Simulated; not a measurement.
# WSe2 (2H monolayer): converging the G0W0 gap

Aim: see how the G0W0 gap of WSe2 (2H monolayer) on PBE moves with empty bands and screening cutoff, and what each rung costs.

Calculated with an electronic-structure code; G0W0 on PBE, plane waves, PAW.

**1. The starting structure**

The cell holds 3 atoms: 1 W and 2 Se. Its edges and angles: a = 3.285 Å, b = 3.285 Å, c = 29.900 Å, α = 90.0°, β = 90.0°, γ = 120.0°. Vacuum lies along c.

The structure was relaxed with PBE-D3(BJ). The runs that relaxed it are not among those shown. Spin-orbit coupling is left out unless a step names it. The default PAW set here is soft_2. Its files were made with PBE. The Coulomb interaction is cut off across the vacuum.

**2. 224 empty bands, screening to 50 eV**

G0W0 replaces the xc potential by the self-energy, built once from these orbitals. Only a window of levels is corrected, while the sums run over the empty bands that the input names.

Contents of input.yaml:

```yaml
crystal:
  lattice:
    - [3.2849898765, 0.0, 0.0]
    - [-1.6424949383, 2.8448846842, 0.0]
    - [0.0, 0.0, 29.9]
  atoms:
    - { symbol: W, position: [0.3333333333, 0.6666666667, 0.5] }
    - { symbol: Se, position: [0.6666666667, 0.3333333333, 0.5563492706] }
    - { symbol: Se, position: [0.6666666667, 0.3333333333, 0.4436507294] }
  periodic: [true, true, false]
kpoints:
  mp_grid: { grid: [9, 9, 1] }
hamiltonian:
  xc: pbe
scf:
  occupations: { method: fixed }
gw:
  n_empty_bands: 224
  ecut_chi: 50
  qp_bands: [v2, c2]
  qp_kpoints: band_edges
  screening: { model: contour_deformation }
```

On the command line:

```sh
$ dft run input.yaml --threads 3 --pin off --max-ram 92160MiB --backend cuda --events-out ev --progress --plain --runs-dir out --devices 1 --max-vram 13GiB  # rebuilt from the run's record
```

Numbers of over 12 decimals in the logs are rounded to 6 here.

Output:

```text
GPUs: using 1 of 1 available (devices: 1).
Engine: dft, x86_64-unknown-linux-gnu
Pseudopotentials: kind: paw
Pseudopotential: W, paw, valence charge 14, recommended cutoff 420 eV (normal), W.paw
Pseudopotential: Se, paw, valence charge 16, recommended cutoff 420 eV (normal), Se.paw
Functional definition: PBE
  parameter kappa = 0.804
  parameter beta = 0.066725
  exchange = pbe_x(kappa = kappa, mu = beta*pi^2/3)
  correlation = pbe_c(beta = beta)
device memory: the entry about to start is reckoned to put 1.7 GiB on a device that reports 53.4 GiB free (of which the cap on the GPU budget leaves the run 13.0 GiB)
GPU FFT provider: cuFFT
GPU libraries: cuBLAS 13.8.2, cuFFT 12.4.0, cuSOLVER 12.3.4
Crystal: 3 atoms, lattice volume = 279.428 Å³
Basis set: ecut = 420 eV, 5547 PW (Γ)
Bands: 28, of which v1, the nominal top of the filled ones, is band 23 counted from 1 (22 counted from 0)
Symmetry: 12 space group operations
Space group: P-6m2 (ITA 187), of the structure as read, at distance tolerance 6.5e-5 Å
k-points: 12 of 81 (time reversal used)
Non-local potential: W, projectors of the file, l = 0: 3, l = 1: 2, l = 2: 2, l = 3: 1
Non-local potential: Se, projectors of the file, l = 0: 2, l = 1: 2, l = 2: 3, l = 3: 1
PAW form: soft (Blöchl's): semilocal exchange-correlation on the pseudo side does not see the compensation charge
PAW one-centre angular grid: W, 590 points (default); XC on 64 Gauss nodes
PAW one-centre angular grid: Se, 590 points (default); XC on 64 Gauss nodes
Initial density: superposition of atomic densities (neutral atoms: chi_scale 0, normalization atom), corrected by the library's trained network
Initial wavefunctions: pseudopotential atomic-orbital guess
GPU buffer pool allocated for 115200 grid points (all kernels)
GPU transforms: local potential and band sums: pruned to the plane-wave sphere, on 24×24×200
Functional: x = pbe(κ = 0.804, μ = 0.219515), c = pbe(β = 0.066725)
SCF iter   1: F=—  HF=-21324.642251 eV  |F-HF|=—  |Δ(HF+E_count)|=         —  Δρ=2.21e-3  dr2=4.89e-3  ethr=1.77e-3  ⟨swp⟩=6.1  Hψ=1560  notcnv=0  defer=34
preconditioner: auto → Resta (q_TF=auto, 2.020 Å⁻¹)  ε∞=2.1  [insulator: Δε(μ)=1.687 eV  Ē_g=8.815 eV  n_scr=18 (ndim 8)  ℏωp=9.4 eV  f_vac=0.762  ε∞_Penn≈2.1  vacuum switching on, ρ_ref=5.6e-3 e/Å³]
SCF iter   2: F=—  HF=-21324.646116 eV  |F-HF|=—  |Δ(HF+E_count)|=   3.87e-3  Δρ=1.20e-3  dr2=1.66e-3  ethr=1.06e-5  ⟨swp⟩=4.5  Hψ=992  notcnv=0  defer=36
SCF iter   3: F=—  HF=-21324.648284 eV  |F-HF|=—  |Δ(HF+E_count)|=   2.17e-3  Δρ=6.18e-4  dr2=1.77e-3  ethr=3.61e-6  ⟨swp⟩=3.2  Hψ=599  notcnv=0  defer=36
SCF iter   4: F=—  HF=-21324.648499 eV  |F-HF|=—  |Δ(HF+E_count)|=   2.15e-4  Δρ=8.38e-5  dr2=1.46e-5  ethr=3.61e-6  ⟨swp⟩=3.0  Hψ=500  notcnv=0  defer=36
SCF iter   5: F=—  HF=-21324.648504 eV  |F-HF|=—  |Δ(HF+E_count)|=   4.67e-6  Δρ=2.20e-5  dr2=1.10e-6  ethr=3.18e-8  ⟨swp⟩=4.1  Hψ=723  notcnv=0  defer=36
SCF iter   6: F=-21324.648504 eV  HF=-21324.648504 eV  |F-HF|=2.32e-7  |Δ(HF+E_count)|=   5.42e-7  Δρ=5.30e-6  dr2=8.14e-8  ethr=2.17e-10  ⟨swp⟩=16.4  Hψ=2317  notcnv=0
SCF 1 converged in 6 iterations: F = -21324.648504 eV  dr2 = 8.14e-8
  greatest PAW one-centre occupation: 1.000 electrons in one spin orbital (limit 2), on the Se atom at site 2 (counted from 0), in its partial waves of l = 2
device memory: the entry about to start is reckoned to put 1.8 GiB (of the 2.0 GiB reckoned in all, the device holds 0.1 GiB already) on a device that reports 54.0 GiB free (of which the cap on the GPU budget leaves the run 12.9 GiB)
NSCF: frozen V_eff on 12 k-points, pencils in batches of 32, up to order 112
the band table was solved once the SCF had ended and its energy, with any forces and stress, was formed, with the checks that follow a solve (2298 applications of the Hamiltonian). They found nothing against the state; the energy, forces and stress were not computed again (output.eigenvalues in the input reference)
device memory: the entry about to start is reckoned to put 5.2 GiB on a device that reports 56.5 GiB free (of which the cap on the GPU budget leaves the run 13.0 GiB)
NSCF: frozen V_eff on 12 k-points
G₀W₀ screening: q 1/12
[... further progress lines ...]
device memory: the entry about to start is reckoned to put 0.9 GiB on a device that reports 49.9 GiB free (of which the cap on the GPU budget leaves the run 13.0 GiB)
NSCF: frozen V_eff on 1 k-points
SCF converged after 6 iterations
Free energy (F): -21324.648504 eV
Harris-Foulkes:  -21324.648504 eV  (|F-HF|=2.32e-7)
Internal energy: -21324.648504 eV  (E = F + TS)
E sigma→0 (E₀):  -21324.648504 eV
Fermi energy:    -5.057311 eV
--- Per-component energies (eV) ---
  E_band       = -1655.443269
  E_kinetic    = 688.984961
  E_local      = -123369.729509  (includes V_loc(G=0)·N_el)
  E_nonlocal   = -1189.939384
  E_hartree    = 61169.771644
  E_xc         = -476.190256
  E_vxc        = -436.291462  (∫ρ·V_xc dr)
  E_paw        = -12385.555182  (= ΣΔE_a)
  E_vpaw       = 312.041399  (= ΣTr[D̂ρ^β])
  E_aug_tail   = -0.001255  (compensation charges beyond the density's cutoff)
  E_ewald      = 54238.010476
  E_smearing   = -0.000000  (= −TS)
  E_closure    = -0.000000  (closes the sum)
  Σ components = -21324.648504   (vs F -21324.648504, Δ=0.00e0)
--- Band table (eV; the first three rows and the last of 12) ---
  k-point 0: bands = [... 19 lower, -7.3214, -6.2231, -6.2231, -5.4854, -2.0642, -2.0642, -1.9128, -1.9128, ... 1 higher]
  k-point 1: bands = [... 19 lower, -7.1744, -6.5257, -6.2386, -5.5383, -2.6027, -2.4154, -2.1417, -1.7621, ... 1 higher]
  k-point 2: bands = [... 19 lower, -7.1354, -6.7154, -6.6417, -5.8986, -3.1522, -2.5540, -2.3846, -1.2091, ... 1 higher]
  k-point 11: bands = [... 19 lower, -8.8012, -8.3903, -7.4622, -5.0573, -3.3827, -2.2822, -1.5308, -0.0551, ... 1 higher]
--- G₀W₀: contour deformation, 6 samples at zero and on the imaginary axis and 2 off it, 81 q-points, 224 empty bands' worth ---
  eigenvalues of the whole cell's RPA ε∞ on this k-mesh (on a slab, of 1 + 4πα/V) = 1.1810, 4.0295, 4.0295; static W/v taken at q = 0 is 0.461871
  bands read: the sum over 247 bands ends inside a degenerate multiplet in 1 slot, whose members it reads at an even weight; the widest, k=0: bands 247 to 248 (counted from 1) at 1/2 each
  gw.qp_kpoints: band_edges: 12 of 12 stored k-points solved, in 1 pass; an edge of the gap read off the rows below is read off those points alone
    ik  band        ε_KS         Σx   Σc(E_QP)       V_xc       Z   E_QP_lin       E_QP  E_QP is
     0    22     -6.2231   -19.9936     1.4809   -18.4881  0.7402    -6.2477    -6.2477  root
     0    23     -5.4854   -18.0648     1.0275   -16.9390  0.7358    -5.5839    -5.5836  root
     0    24     -2.0642   -13.8225    -3.5502   -18.1685  0.7386    -1.2471    -1.2684  root
     0    25     -2.0642   -13.8225    -3.5502   -18.1685  0.7386    -1.2471    -1.2684  root
     1    22     -6.2386   -18.5406     1.8193   -16.5326  0.7445    -6.4282    -6.4273  root
     1    23     -5.5383   -18.4050     1.0655   -17.2632  0.7347    -5.6147    -5.6145  root
     1    24     -2.6027   -12.8635    -3.3691   -16.9208  0.7395    -1.8985    -1.9145  root
     1    25     -2.4154   -13.6855    -3.5706   -18.0416  0.7459    -1.6112    -1.6300  root
     2    22     -6.6417   -17.5655     2.2248   -15.0139  0.7393    -6.9718    -6.9686  root
     2    23     -5.8986   -18.7901     1.2512   -17.4798  0.7296    -5.9578    -5.9577  root
     2    24     -3.1522   -12.6915    -3.3206   -16.6478  0.7440    -2.5049    -2.5165  root
     2    25     -2.5540   -14.4025    -3.4429   -18.5890  0.7308    -1.7909    -1.8103  root
     3    22     -6.3170   -18.3012     1.4594   -16.7306  0.7247    -6.4285    -6.4281  root
     3    23     -6.2207   -18.9617     1.8994   -16.9189  0.7386    -6.3647    -6.3641  root
     3    24     -2.9301   -13.5162    -3.6050   -17.7980  0.7350    -2.2388    -2.2533  root
     3    25     -2.7312   -15.3270    -3.6800   -19.7809  0.7275    -1.9371    -1.9573  root
     4    22     -6.1522   -17.7096     1.5094   -16.0098  0.7346    -6.3437    -6.3427  root
     4    23     -5.9559   -18.3952     1.8911   -16.3271  0.7459    -6.1337    -6.1330  root
     4    24     -2.6149   -16.3741    -4.0359   -21.2251  0.7192    -1.7756    -1.7998  root
     4    25     -2.4004   -14.5568    -4.0522   -19.3337  0.7195    -1.6542    -1.6757  root
     5    22     -6.1980   -18.1201     2.0046   -15.8638  0.7462    -6.4512    -6.4496  root
     5    23     -5.7284   -18.8869     1.1743   -17.6636  0.7314    -5.7775    -5.7774  root
     5    24     -3.1061   -12.6888    -3.2500   -16.5829  0.7448    -2.4500    -2.4621  root
     5    25     -2.6183   -13.7405    -3.6667   -18.1937  0.7486    -1.8135    -1.8317  root
[...]
10    22     -7.2469   -18.9268     2.5285   -16.1319  0.7206    -7.5159    -7.5133  root
    10    23     -5.3845   -18.3337     0.8565   -17.4354  0.7367    -5.4264    -5.4264  root
    10    24     -2.9814   -15.5274    -3.5079   -19.7798  0.7299    -2.2201    -2.2369  root
    10    25     -2.0624   -12.8465    -3.8668   -17.4400  0.7388    -1.3180    -1.3358  root
    11    22     -7.4622   -19.4221     2.6117   -16.5747  0.7114    -7.7000    -7.6978  root
    11    23     -5.0573   -18.3851     0.5647   -17.8093  0.7386    -5.0684    -5.0684  root
    11    24     -3.3827   -15.6737    -3.3015   -19.7313  0.7360    -2.6117    -2.6267  root
    11    25     -2.2822   -12.5600    -3.7930   -17.0575  0.7423    -1.5621    -1.5777  root
```

It took 28 s on 1 × NVIDIA H100 80GB HBM3 (shared by 6 runs) with 3 threads of AMD EPYC 7R13 (Zen 3), shared host; peak memory 1.5 GiB; 36 s of CPU time.

The column dr2 measures how far the density is from self-consistency, as an energy; F and HF (Harris–Foulkes) agree once it is small.

Numbers from this step:

| Property | Result |
| --- | --- |
| bands summed | 247 |
| plane waves in the screening matrix | 197 |
| q-points in the mesh | 81 |
| G0W0 gap on the mesh | 2.383 eV |
| k of the valence top | 0.3333, 0.3333, 0 |
| k of the conduction bottom | 0.1111, 0.2222, 0 |
| starting gap on the mesh | 1.675 eV |
| Z at the valence top | 0.7386 |
| Z at the conduction bottom | 0.7442 |
| least direct G0W0 gap on the computed points | 2.442 eV |

The gap on the mesh goes from 1.67 eV to 2.38 eV, a correction of +0.71 eV, though a band edge has moved to another state.

**3. 541 empty bands, screening to 90 eV**

Bands and screening cutoff are moved together, since each hides the error of the other.

Changes to input.yaml since step 2:

```diff
@@ -16,5 +16,6 @@
   occupations: { method: fixed }
+  convergence: { dr2_threshold: 1.0e-10 }
 gw:
-  n_empty_bands: 224
-  ecut_chi: 50
+  n_empty_bands: 541
+  ecut_chi: 90.0
   qp_bands: [v2, c2]
```

Output:

```text
GPUs: using 1 of 1 available (devices: 1).
[...]
GPU FFT provider: cuFFT
GPU libraries: cuBLAS 13.8.2, cuFFT 12.4.0, cuSOLVER 12.3.4
Crystal: 3 atoms, lattice volume = 279.428 Å³
Basis set: ecut = 420 eV, 5547 PW (Γ)
Bands: 28, of which v1, the nominal top of the filled ones, is band 23 counted from 1 (22 counted from 0)
Symmetry: 12 space group operations
[...]
k-points: 12 of 81 (time reversal used)
[...]
GPU buffer pool allocated for 115200 grid points (all kernels)
[...]
SCF iter   1: F=—  HF=-21324.642251 eV  |F-HF|=—  |Δ(HF+E_count)|=         —  Δρ=2.21e-3  dr2=4.89e-3  ethr=1.77e-3  ⟨swp⟩=6.1  Hψ=1560  notcnv=0  defer=34
[...]
SCF iter   9: F=-21324.648504 eV  HF=-21324.648504 eV  |F-HF|=4.37e-11  |Δ(HF+E_count)|=   1.75e-9  Δρ=8.19e-8  dr2=1.98e-11  ethr=1.00e-12  ⟨swp⟩=18.5  Hψ=2141  notcnv=0
SCF 1 converged in 9 iterations: F = -21324.648504 eV  dr2 = 1.98e-11
[...]
NSCF: frozen V_eff on 12 k-points, pencils in batches of 32, up to order 112
[...]
NSCF: frozen V_eff on 12 k-points
G₀W₀ screening: q 1/12
[... further progress lines ...]
[...]
SCF converged after 9 iterations
Free energy (F): -21324.648504 eV
[...]
Internal energy: -21324.648504 eV  (E = F + TS)
E sigma→0 (E₀):  -21324.648504 eV
Fermi energy:    -5.056722 eV
[...]
--- Band table (eV; the first three rows and the last of 12) ---
  k-point 0: bands = [... 19 lower, -7.3208, -6.2225, -6.2225, -5.4848, -2.0636, -2.0636, -1.9123, -1.9123, ... 1 higher]
  k-point 1: bands = [... 19 lower, -7.1738, -6.5251, -6.2380, -5.5378, -2.6021, -2.4149, -2.1412, -1.7615, ... 1 higher]
  k-point 2: bands = [... 19 lower, -7.1348, -6.7148, -6.6412, -5.8981, -3.1517, -2.5534, -2.3841, -1.2085, ... 1 higher]
  k-point 11: bands = [... 19 lower, -8.8006, -8.3897, -7.4616, -5.0567, -3.3821, -2.2818, -1.5302, -0.0546, ... 1 higher]
[...]
0    22     -6.2225   -19.9937     1.1576   -18.4881  0.7356    -6.5733    -6.5704  root
     0    23     -5.4848   -18.0648     0.7694   -16.9390  0.7310    -5.8442    -5.8412  root
     0    24     -2.0636   -13.8226    -3.8508   -18.1685  0.7338    -1.5610    -1.5684  root
     0    25     -2.0636   -13.8226    -3.8508   -18.1685  0.7338    -1.5610    -1.5684  root
     1    22     -6.2380   -18.5406     1.5133   -16.5326  0.7405    -6.7393    -6.7327  root
     1    23     -5.5378   -18.4051     0.8005   -17.2632  0.7298    -5.8819    -5.8791  root
     1    24     -2.6021   -12.8635    -3.6437   -16.9208  0.7346    -2.1834    -2.1885  root
     1    25     -2.4149   -13.6856    -3.8468   -18.0416  0.7415    -1.8985    -1.9057  root
[...]
11    22     -7.4616   -19.4221     2.3215   -16.5748  0.7089    -7.9993    -7.9874  root
    11    23     -5.0567   -18.3850     0.2871   -17.8093  0.7339    -5.3470    -5.3454  root
    11    24     -3.3821   -15.6738    -3.5913   -19.7313  0.7296    -2.9108    -2.9159  root
    11    25     -2.2818   -12.5600    -4.0194   -17.0574  0.7386    -1.7971    -1.8038  root
```

Elapsed: 1.9 min, on 1 × NVIDIA H100 80GB HBM3 (shared by 6 runs) with 3 threads; peak memory 2.5 GiB.

This step gave:

```
bands summed                                 : 564
plane waves in the screening matrix          : 581
q-points in the mesh                         : 81
G0W0 gap on the mesh                         : 2.411 eV
k of the valence top                         : 0.3333, 0.3333, 0
k of the conduction bottom                   : 0.1111, 0.2222, 0
starting gap on the mesh                     : 1.675 eV
Z at the valence top                         : 0.7339
Z at the conduction bottom                   : 0.7395
least direct G0W0 gap on the computed points : 2.429 eV
```

Against the run with 9×9×1 mesh, 224 empty bands, screening to 50 eV, the gap moves by +0.03 eV.

**4. Convergence and cost**

Times are wall times on 1 × NVIDIA H100 80GB HBM3 (shared by 6 runs) with 3 threads of AMD EPYC 7R13 (Zen 3), shared host, good to a factor of about two.

| mesh | files | frequency | bands summed | cutoff (eV) | start (eV) | G0W0 (eV) | time | host memory (GiB) |
| --- | --- | --- | --- | --- | --- | --- | --- | --- |
| 9×9×1 | default PAW | contour deformation | 247 | 50 | 1.675 | 2.383 | 28 s | 1.5 |
| 9×9×1 | default PAW | contour deformation | 564 | 90 | 1.675 | 2.411 | 1.9 min | 2.5 |

The parts of the quasiparticle energy at the two band edges (eV; QP = start + Σx + Σc − Vxc):

| run | edge | start | Σx | Σc | Vxc | Z | QP |
| --- | --- | --- | --- | --- | --- | --- | --- |
| 247 bands | valence top | -5.06 | -18.39 | 0.56 | -17.81 | 0.74 | -5.07 |
| 247 bands | conduction bottom | -3.33 | -13.13 | -3.25 | -17.02 | 0.74 | -2.69 |
| 564 bands | valence top | -5.06 | -18.39 | 0.29 | -17.81 | 0.73 | -5.35 |
| 564 bands | conduction bottom | -3.33 | -13.13 | -3.49 | -17.02 | 0.74 | -2.93 |

 Where G0W0 reorders the edges (247 bands and 564 bands), the two states listed lie further apart at the start than the starting gap.

**5. What came out**

* 247 bands, 50 eV: 2.383 eV
* 564 bands, 90 eV: 2.411 eV
* mesh and start: 9×9×1, PBE

**Reading.** From 247 to 564 bands the gap moves by +0.03 eV while the time grows 3.9-fold. Σc changes by −0.28 eV at the valence top and −0.25 eV at the conduction bottom, so the levels themselves move more than the gap between them. The states at the edges change along the series or lie close to crossing, so no limit is drawn from it. The mesh in the plane is coarse for a sheet; gap and any exciton binding can still move on denser ones. The many-body steps are scalar-relativistic: spin-orbit coupling is not in them.

[Paths, hosts, dates, memory and timing lines, banners, echoed tables and standing remarks are left out of the program output.]

[Logs are printed without paths, hosts, clocks, repeated set-up lines and the standing remarks that a program may print on its own settings, such as how far it seeks lower states.]

[Runs of the session that timed out or met a known fault of the program may be left out.]

[Cells called generated may have been cut or substituted from an entry of the Crystallography Open Database or the Materials Project.]

[Hosts, paths, dates, database ids (printed as entryN), source tags and the programs' standing remarks are cut or masked in the printed files.]
